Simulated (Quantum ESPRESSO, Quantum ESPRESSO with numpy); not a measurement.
# Band extrema and thermoelectric coefficients of CeO2 (invented, started as CdI2), part 2 of 2

Aim: where do the bands of CeO2 (invented, started as CdI2) have their extrema, how heavy are electrons and holes, and what Seebeck coefficient follows?

Quantum ESPRESSO 7.5; DFT PBE, scalar-relativistic, plane waves, SSSP efficiency pseudopotentials.

So far. Step 6 (Bands along a path): On this path the gap is indirect, 2.30 eV, with the valence top between H and A and the conduction bottom at A. The least direct gap is 2.45 eV. Step 9 (Effective masses): The refined gap is 2.297 eV, within a few meV of the value on the ground-state mesh. Spin–orbit coupling is left out, and with these heavy atoms it can move the edges and change the masses.

## Step 10: Boltzmann transport at constant relaxation time

The bands are interpolated by star functions and summed on a fine mesh. With rigid bands and one relaxation time τ, the Seebeck coefficient is free of τ and the conductivities scale with it.

This step: DFT PBE, scalar-relativistic, plane waves, SSSP efficiency pseudopotentials (Quantum ESPRESSO with numpy post-processing).

This step gave:

* hole density-of-states mass at 300 K: 20.3 m_e, all valleys
* electron density-of-states mass at 300 K: 13.8 m_e, all valleys; rough where light
* gap used: 2.297 eV

Rigid bands, constant relaxation time; rows that the mesh does not resolve are left out; y agrees with x. Transport, by row, the first 40 of 48 rows:

```csv
T (K),"doping (cm^-3, + holes)",mu - E_VBM (eV),S x (uV/K),S z (uV/K),sigma/tau x (1/(Ω m s)),sigma/tau z (1/(Ω m s)),kappa_e/tau x (W/(m K s)),kappa_e/tau z (W/(m K s)),S² sigma/tau x (W/(m K² s)),S² sigma/tau z (W/(m K² s)),"R_H, B along z (cm³/C)",Lorenz number (1e-8 V²/K²),conductivity mass (m_e),minority/majority carriers,mean S with tau ~ 1/DOS (uV/K)
300,-1.00e21,2.297,-223.2,-147.9,2.22e18,3.44e17,9.77e12,7.73e11,1.11e11,7.53e9,-0.0067,1.42,17.7,5.90e-39,-176
300,-3.00e20,2.262,-324.1,-251,6.87e17,1.22e17,2.94e12,2.46e11,7.22e10,7.67e9,-0.0222,1.36,16.9,7.80e-38,-274.4
300,-1.00e20,2.232,-417.9,-345.6,2.31e17,4.26e16,9.80e11,8.32e10,4.04e10,5.09e9,-0.0664,1.35,16.7,7.30e-37,-367.3
300,-3.00e19,2.2,-521.4,-449.3,6.96e16,1.30e16,2.94e11,2.51e10,1.89e10,2.62e9,-0.221,1.34,16.7,8.30e-36,-470.4
300,-1.00e19,2.172,-616,-544,2.32e16,4.35e15,9.80e10,8.38e9,8.81e9,1.29e9,-0.663,1.34,16.6,7.50e-35,-564.9
300,-3.00e18,2.141,-719.7,-647.7,6.96e15,1.31e15,2.94e10,2.52e9,3.61e9,5.49e8,-2.21,1.34,16.6,8.30e-34,-668.6
300,-1.00e18,2.112,-814.3,-742.4,2.32e15,4.36e14,9.80e9,8.39e8,1.54e9,2.40e8,-6.63,1.34,16.6,7.50e-33,-763.2
300,-1.00e17,2.053,-1013,-940.8,2.32e14,4.36e13,9.80e8,83900000,2.38e8,38600000,-66.3,1.34,16.6,7.50e-31,-961.7
300,1.00e17,0.2595,1058,1022,1.06e15,1.84e14,4.23e9,4.81e8,1.19e9,1.92e8,15.4,1.29,3.66,7.50e-31,1032
300,1.00e18,0.2,859.9,823.4,1.06e16,1.84e15,4.23e10,4.81e9,7.86e9,1.25e9,1.54,1.29,3.66,7.50e-33,834
300,3.00e18,0.1716,765.3,728.8,3.19e16,5.53e15,1.27e11,1.44e10,1.87e10,2.94e9,0.515,1.29,3.66,8.40e-34,739.3
300,1.00e19,0.1404,661.5,625,1.06e17,1.84e16,4.23e11,4.81e10,4.65e10,7.19e9,0.154,1.29,3.66,7.50e-35,635.6
300,3.00e19,0.112,566.9,530.3,3.19e17,5.52e16,1.27e12,1.44e11,1.02e11,1.55e10,0.0514,1.29,3.66,8.30e-36,541.1
300,1.00e20,0.0805,463.2,426.5,1.06e18,1.83e17,4.23e12,4.80e11,2.28e11,3.33e10,0.0154,1.29,3.66,7.40e-37,437.7
300,3.00e20,0.0513,368.7,331.7,3.18e18,5.44e17,1.27e13,1.44e12,4.32e11,5.98e10,0.00511,1.3,3.67,8.00e-38,344.1
300,1.00e21,0.0173,265.7,227.4,1.05e19,1.74e18,4.26e13,4.75e12,7.42e11,9.01e10,0.0015,1.32,3.71,6.40e-39,243.8
600,-1.00e21,2.218,-327.3,-234.3,1.34e18,1.23e17,1.40e13,4.64e11,1.44e11,6.74e9,-0.00891,1.69,30.1,1.40e-18,-261.8
600,-3.00e20,2.154,-428.7,-337.2,4.13e17,3.98e16,4.22e12,1.42e11,7.59e10,4.53e9,-0.0294,1.65,29.3,1.60e-17,-364
600,-1.00e20,2.096,-522.8,-431.7,1.39e17,1.36e16,1.41e12,4.74e10,3.79e10,2.53e9,-0.0881,1.64,29.1,1.40e-16,-458.2
600,-3.00e19,2.034,-626.3,-535.4,4.17e16,4.11e15,4.23e11,1.43e10,1.64e10,1.18e9,-0.293,1.64,29,1.60e-15,-561.8
600,-1.00e19,1.977,-720.9,-630,1.39e16,1.37e15,1.41e11,4.76e9,7.23e9,5.45e8,-0.88,1.64,29,1.40e-14,-656.5
600,-3.00e18,1.915,-824.6,-733.8,4.18e15,4.12e14,4.23e10,1.43e9,2.84e9,2.22e8,-2.93,1.64,28.9,1.60e-13,-760.2
600,-1.00e18,1.858,-919.3,-828.5,1.39e15,1.38e14,1.41e10,4.76e8,1.18e9,94300000,-8.8,1.64,28.9,1.40e-12,-854.9
600,-1.00e17,1.739,-1118,-1027,1.39e14,1.38e13,1.41e9,47600000,1.74e8,14500000,-88,1.64,28.9,1.40e-10,-
600,1.00e17,0.5667,1106,1071,8.85e14,1.13e14,5.33e9,6.23e8,1.08e9,1.29e8,13,0.998,4.49,1.40e-10,-
600,1.00e18,0.4476,907.8,872.5,8.85e15,1.13e15,5.33e10,6.23e9,7.29e9,8.57e8,1.3,0.998,4.49,1.40e-12,896.6
600,3.00e18,0.3908,813.1,777.8,2.66e16,3.38e15,1.60e11,1.87e10,1.76e10,2.04e9,0.434,0.998,4.49,1.60e-13,801.9
600,1.00e19,0.3285,709.4,674,8.85e16,1.13e16,5.33e11,6.23e10,4.45e10,5.12e9,0.13,0.998,4.49,1.40e-14,698.2
600,3.00e19,0.2717,614.7,579.4,2.65e17,3.38e16,1.60e12,1.87e11,1.00e11,1.13e10,0.0433,0.999,4.49,1.60e-15,603.5
600,1.00e20,0.2092,510.9,475.6,8.84e17,1.12e17,5.33e12,6.24e11,2.31e11,2.54e10,0.013,1,4.5,1.40e-16,499.8
600,3.00e20,0.1516,416.1,380.8,2.64e18,3.34e17,1.60e13,1.88e12,4.58e11,4.84e10,0.00431,1.01,4.51,1.60e-17,405.2
600,1.00e21,0.0869,312,276.7,8.72e18,1.08e18,5.36e13,6.32e12,8.49e11,8.25e10,0.00127,1.02,4.56,1.30e-18,301.7
900,-1.00e21,2.113,-401,-296.7,9.91e17,5.91e16,1.57e13,3.90e11,1.59e11,5.20e9,-0.0104,1.73,41.4,1.40e-11,-345.4
900,-3.00e20,2.018,-503.4,-399.7,3.01e17,1.85e16,4.73e12,1.18e11,7.62e10,2.96e9,-0.0345,1.72,40.9,1.60e-10,-447.2
900,-1.00e20,1.933,-597.7,-494.1,1.01e17,6.24e15,1.58e12,3.93e10,3.59e10,1.52e9,-0.104,1.71,40.8,1.40e-9,-541.4
900,-3.00e19,1.839,-701.3,-597.8,3.02e16,1.88e15,4.74e11,1.18e10,1.49e10,6.72e8,-0.345,1.71,40.7,1.60e-8,-644.9
900,-1.00e19,1.754,-795.9,-692.5,1.01e16,6.28e14,1.58e11,3.94e9,6.38e9,3.01e8,-1.03,1.71,40.7,1.40e-7,-739.5
900,-3.00e18,1.661,-899.6,-796.1,3.02e15,1.88e14,4.77e10,1.21e9,2.45e9,1.19e8,-3.45,1.72,40.7,1.60e-6,-843.2
900,-1.00e18,1.575,-994,-890.3,1.01e15,6.28e13,1.66e10,4.75e8,9.96e8,49800000,-10.3,1.8,40.7,1.40e-5,-937.6
900,-1.00e17,1.397,-1163,-1038,1.02e14,6.41e12,9.43e9,8.36e8,1.38e8,6910000,-100,10.4,40.2,0.0014,-
```

Mean of the diagonal. Table of Seebeck coefficient by p-type doping:

```
p-type doping (cm^-3)  300 K (μV/K)  600 K (μV/K)  900 K (μV/K)
               1.0e17          1046          1094          1127
               1.0e18           848           896           929
               3.0e18           753           801           834
               1.0e19           649           698           730
               3.0e19           555           603           636
               1.0e20           451           499           532
               3.0e20           356           404           437
               1.0e21           253           300           334
```

The density of states has structure finer than the step of the table below, so its rows give means over 0.1 eV, whole bins alone (the curve runs from -1.5 to 3.78 eV). Peaks (eV: height): -0.30: 12.0, 2.46: 39.4, 2.50: 44.2, 2.54: 34.0, 2.74: 24.5, 3.22: 10.9, 3.40: 38.3.

The density of states by energy, zero at the valence-band maximum; means over each step:

```
energy (eV)  density of states (states/eV/cell)
       -1.4                                2.17
       -1.3                                2.09
       -1.2                                2.03
       -1.1                                2.01
       -1.0                                2.14
       -0.9                                3.53
       -0.8                                4.70
       -0.7                                5.54
       -0.6                                5.94
       -0.5                                7.59
       -0.4                                8.47
       -0.3                                9.90
       -0.2                                9.78
       -0.1                                9.00
        0.0                                3.07
        0.1                                   0
        0.2                                   0
        0.3                                   0
        0.4                                   0
        0.5                                   0
        0.6                                   0
        0.7                                   0
        0.8                                   0
        0.9                                   0
        1.0                                   0
        1.1                                   0
        1.2                                   0
        1.3                                   0
        1.4                                   0
        1.5                                   0
        1.6                                   0
        1.7                                   0
        1.8                                   0
        1.9                                   0
        2.0                                   0
        2.1                                   0
        2.2                                   0
        2.3                                1.79
        2.4                                9.96
        2.5                                34.2
        2.6                                20.8
        2.7                                16.8
        2.8                                9.44
        2.9                                3.96
        3.0                                4.83
        3.1                                5.29
        3.2                                7.73
        3.3                                3.82
        3.4                                19.9
        3.5                                1.43
        3.6                                   0
```

Settings: bands on 18×18×10 points, 1869 star functions (5 a point), sums on 96×96×55; no shift of the gap.

The thermal density-of-states mass of electrons, 14 mₑ, differs from 12 mₑ from the curvature and the valley count: higher valleys or non-parabolic bands add states within kT.

## Step 11: Summary of results

```
gap                                                      : 2.297 eV, indirect
valence-band maximum                                     : k = (0.22, 0.22, -0.5)
conduction-band minimum                                  : A
electron masses (mₑ)                                     : 9.48, 9.51, 18.1
hole masses (mₑ)                                         : 1.33, 9.74, 22.5
hole valleys                                             : 6
Seebeck coefficient at 300 K, n-type 1e19 cm⁻³ (x, y, z) : -616, -616, -544 µV/K
Seebeck coefficient at 300 K, p-type 1e19 cm⁻³ (x, y, z) : 662, 662, 625 µV/K
```

In words: CeO2 (invented, started as CdI2) has an indirect gap of 2.30 eV at this level, from k = (0.22, 0.22, -0.5) to A, with conductivity masses of 11 mₑ (from the curvature) for electrons and 3.3 mₑ for holes. The thermal electron mass at 300 K is 17 mₑ, far from the curvature value, so the band is not a simple parabola over kT or further valleys take part. The conduction valley is anisotropic: its heaviest mass is 1.9 times its lightest. A second conduction valley lies only 0.138 eV higher and fills at high doping or temperature. At 1e20 cm⁻³ and 300 K the power factor over τ is larger for holes, by a factor of 5.7; equal relaxation times are assumed, which favours heavy bands. Between 1e17 and 1e18 cm⁻³ the Seebeck coefficient of holes falls by 199 µV/K, the (k/e) ln 10 = 198 µV/K a decade of a non-degenerate gas. At 300 K and 1e18 cm⁻³ the holes give a Lorenz number of 1.29e-8 V²/K², against 1.86e-8 for one parabolic band: bands that are flat along one direction or narrow against kT pull it down (1.49e-8 in two dimensions). At 300 K and 1e18 cm⁻³ the electrons give a Lorenz number of 1.34e-8 V²/K², against 1.86e-8 for one parabolic band: bands that are flat along one direction or narrow against kT pull it down (1.49e-8 in two dimensions). Semilocal functionals usually give gaps that are too small, and light masses that are too light along with them. Spin–orbit coupling is left out, which can shift and split bands of the heavier elements. The run has no spin, although the cell holds d or f elements that can carry moments. The structure was built on a prototype and is not known to exist; its stability against other structures was not tested. A valley off the symmetry points is so flat that its masses mean little at room temperature.

Wall times in the study that this comes from, which may hold more runs than are used here (Quantum ESPRESSO's pw.x, PBE, CeO2, 3 atoms, cutoff 60 Ry), all on 4 MPI ranks of Arm Neoverse V2, shared host:

| run | k-mesh | dense mesh | runs | wall time |
| --- | --- | --- | --- | --- |
| SCF | 6×6×4 | – | 1 | 29 s |
| cell relaxation | 9×9×4 | – | 1 | 13 min |
| SCF | 9×9×4 | – | 1 | 77 s |
| states at fixed density | 18×18×10 | 18×18×10 | 1 | 68 s |
| bands at fixed density | – | – | 4 | 5.5 to 32 s each |

Each time is that of one step. Some steps read the files of earlier runs, which need not all be listed here.

[Launcher and loader lines and one remark on files are left out of these logs.]

[Logs are printed without paths, hosts, clocks, repeated set-up lines and the standing remarks that a program may print on its own settings, such as how far it seeks lower states.]

[Hosts, paths, dates, database ids (printed as entryN), source tags and the programs' standing remarks are cut or masked in the printed files.]
